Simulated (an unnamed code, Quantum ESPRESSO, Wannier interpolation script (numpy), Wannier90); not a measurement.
# 2H YF2 monolayer: topological class of the filled bands

Do the filled bands of 2H YF2 monolayer carry a topological index?

Main program and level: unnamed code; PBE, plane waves, spinors with spin–orbit coupling.

Report form: the programs' logs are mostly left out.

### 1. The starting structure

The cell holds 3 atoms: 1 Y and 2 F. Cell: a = 3.147 Å, b = 3.147 Å, c = 16.200 Å, α = 90.0°, β = 90.0°, γ = 120.0°. own sheet built from covalent radii, 13 A of vacuum; start for a relaxation. Vacuum lies along c.

 

### 2. Coarse relaxation

The built sheet is only a guess, so atoms and in-plane cell are relaxed first, cheaply: no spin–orbit coupling and a coarse mesh. The height of the cell is held.

Contents of input.yaml:

```yaml
crystal:
  lattice:
    - [3.14678, 0.0, 0.0]
    - [-1.57339, 2.725191, 0.0]
    - [0.0, 0.0, 16.2]
  atoms:
    - { symbol: "Y", position: [0.0, 0.0, 0.5], spin: 1.0 }
    - { symbol: F, position: [0.33333333, 0.66666667, 0.59873771] }
    - { symbol: F, position: [0.33333333, 0.66666667, 0.40126229] }
magnetization:
  spin_polarized: true
kpoints:
  mp_grid: { grid: [6, 6, 1] }
scf:
  occupations: { method: fermi_dirac, width: 0.05 }
  max_iter: 100
  lower_state_search: "off"
hamiltonian:
  xc: pbe
  pseudopotentials: { kind: paw, paw: { folder: soft_1 } }
relax:
  adjacent_minimum: "off"
  f_tol: 0.05
  max_steps: 40
  cell: { fix: [c, alpha, beta] }
```

Command:

```bash
$ dft run input.yaml --threads 4 --pin off --max-ram 10240MiB --backend cpu --events-out ev --progress --plain --runs-dir out
```

It took 6.3 s on 4 threads of Arm Neoverse V2, shared host; peak memory 0.39 GiB; 22 s of CPU time.

Relaxation path:

```
step  energy less that of the first step (eV)  largest force component (eV/Å)  pressure (GPa)  volume (Å³)
   1                                   0.0000                          1.9492           -0.21       138.92
   2                                  -0.5972                          0.4151            1.84       144.76
   3                                  -0.7882                          0.0292            0.19       158.91
   4                                  -0.7889                          0.0075           -0.08       160.24
  5*                                  -0.8290                          0.0038            0.34       160.24
   6                                  -0.8320                          0.0104            0.07       162.52
   7                                  -0.8318                          0.0024            0.00       163.00
  8*                                  -0.8335                          0.0022            0.00       163.00
```

Relaxation steps marked * repeat the geometry before them on a plane-wave basis chosen anew for their cell, so energy and pressure can jump there.

Forces are held to the 12 operations that the run works with; a distortion that breaks them can't arise in this run.

```
cell as run  before  after  change
      a (Å)   3.147  3.409  +8.3 %
      b (Å)   3.147  3.409  +8.3 %
```

The atoms that moved most (Å, along periodic axes as changes of fractional coordinates times the final cell, across vacuum about the mean position):

```
atom     dx     dy      dz  length
  F3  0.000  0.000   0.299   0.299
  F2  0.000  0.000  -0.299   0.299
```

Final coordinates:

```xyz
3
Lattice="3.4086 0.0000 0.0000 -1.7043 2.9519 0.0000 0.0000 0.0000 16.2000" Properties=species:S:1:pos:R:3
Y     0.0000    0.0000    8.1000
F     0.0000    1.9680    9.4010
F     0.0000    1.9680    6.7990
```

### 3. Relaxation

A finer mesh and a tighter force limit carry the relaxation on; a new start also renews the basis for the changed cell.

input.yaml, the sections that differ from step 2:

```yaml
crystal:
  lattice:
    - [3.408591411, 0.0, 0.0]
    - [-1.7042957055, 2.9519267531, 0.0]
    - [0.0, 0.0, 16.2]
  atoms:
    - { symbol: "Y", position: [0.0, 0.0, 0.5], spin: 1.0 }
    - { symbol: F, position: [0.3333333333, 0.6666666667, 0.5803073375] }
    - { symbol: F, position: [0.3333333333, 0.6666666667, 0.4196926625] }
kpoints:
  mp_grid: { grid: [8, 8, 1] }
relax:
  adjacent_minimum: "off"
  f_tol: 0.01
  max_steps: 60
  cell: { fix: [c, alpha, beta] }
# magnetization, scf, hamiltonian: as in step 2
```

The job ended after 2.4 s (4 threads; peak memory 0.4 GiB; 8.9 s of CPU time).

Little changed from the start: no atom moved by 0.005 Å and no cell edge by 0.1 %.

The relaxations use PAW potentials, the runs below norm-conserving ones.

### 4. SCF on spinors, the unnamed code

Spin–orbit coupling can change the order of the bands, so the run uses two-component states.

Starting order: parallel moments, majority spin along (0.00, 0.00, 1.00).

Contents of input.yaml:

```yaml
crystal:
  lattice:
    - [3.408591411, 0.0, 0.0]
    - [-1.7042957055, 2.9519267531, 0.0]
    - [0.0, 0.0, 16.2]
  atoms:
    - { symbol: "Y", position: [0.0, 0.0, 0.5], spin: 1.0, spin_axis: [0.0, 0.0, 1.0] }
    - { symbol: F, position: [0.3333333333, 0.6666666667, 0.5803073375] }
    - { symbol: F, position: [0.3333333333, 0.6666666667, 0.4196926625] }
kpoints:
  mp_grid: { grid: [7, 7, 1] }
  band_path:
    path:
      - [0.0, 0.0, 0.0]
      - [0.5, 0.0, 0.0]
      - [0.3333333333, 0.3333333333, 0.0]
      - [0.0, 0.0, 0.0]
    npoints: 15
scf:
  occupations: { method: fermi_dirac, width: 0.05 }
  n_extra_bands: 13
  max_iter: 120
  lower_state_search: "off"
hamiltonian:
  xc: pbe
  pseudopotentials: { kind: nc_fr }
magnetization:
  noncollinear: true
  spin_orbit: true
basis:
  ecutwfc: 910.0
output:
  write_bands: true
  eigenvalues: true
checkpoint:
  write: ck
```

It took 45 s on 4 threads; peak memory 1.6 GiB; 2.9 min of CPU time.

Numbers from this step:

| Item | Value |
| --- | --- |
| Fermi energy | 0.4125 eV |
| gap, the smaller of mesh and path | 1.106 eV |
| magnetization | 0.9999 μB |

The run ends ferromagnetic, in the typed pattern.

The cutoff lies under the one recommended for these potentials, to save time; total energies need not be converged at it.

### 5. Topological invariants

The run restarts from the converged density, follows the filled states over planes of the zone, and reads parities where the symmetry of the state allows it.

input.yaml, the sections that differ from step 4:

```yaml
kpoints:
  mp_grid: { grid: [7, 7, 1] }
checkpoint:
  read: ck
output:
  topological_invariants: true
# crystal, scf, hamiltonian, magnetization, basis: as in step 4
```

Run time: 43 s. Hardware: 4 threads; peak memory 1.5 GiB.

Planes of the zone:

```
normal   place          result
    b3  centre  Chern number 0
```

All planes carry Chern number 0, so the filled bands give no quantised Hall current.

### 6. Outcome

| Quantity | Value |
| --- | --- |
| direct gap between filled and empty bands | open |
| Chern numbers of the planes | 0 |

What this shows: All planes carry Chern number 0, so the filled bands give no quantised Hall current. The typed magnetic state was kept; it was not shown to be the lowest, and a real sample may order otherwise. Without a Hubbard U, semilocal functionals describe the d shells of such compounds poorly.

[Logs and program files are shortened in this print: banners, set-up blocks, solver, clock and traceback lines can be left out without a mark of their own.]

[Logs are printed without paths, hosts, clocks, repeated set-up lines and the standing remarks that a program may print on its own settings, such as how far it seeks lower states.]

[Hosts, paths, dates, database ids (printed as entryN), source tags and the programs' standing remarks are cut or masked in the printed files.]

[Where a cell is said to come from a database of computed structures, the database is the Materials Project.]

[Lattice constants of own cells that a recipe calls measured were typed without a cited source.]

[This study's Quantum ESPRESSO runs used version 7.5.]
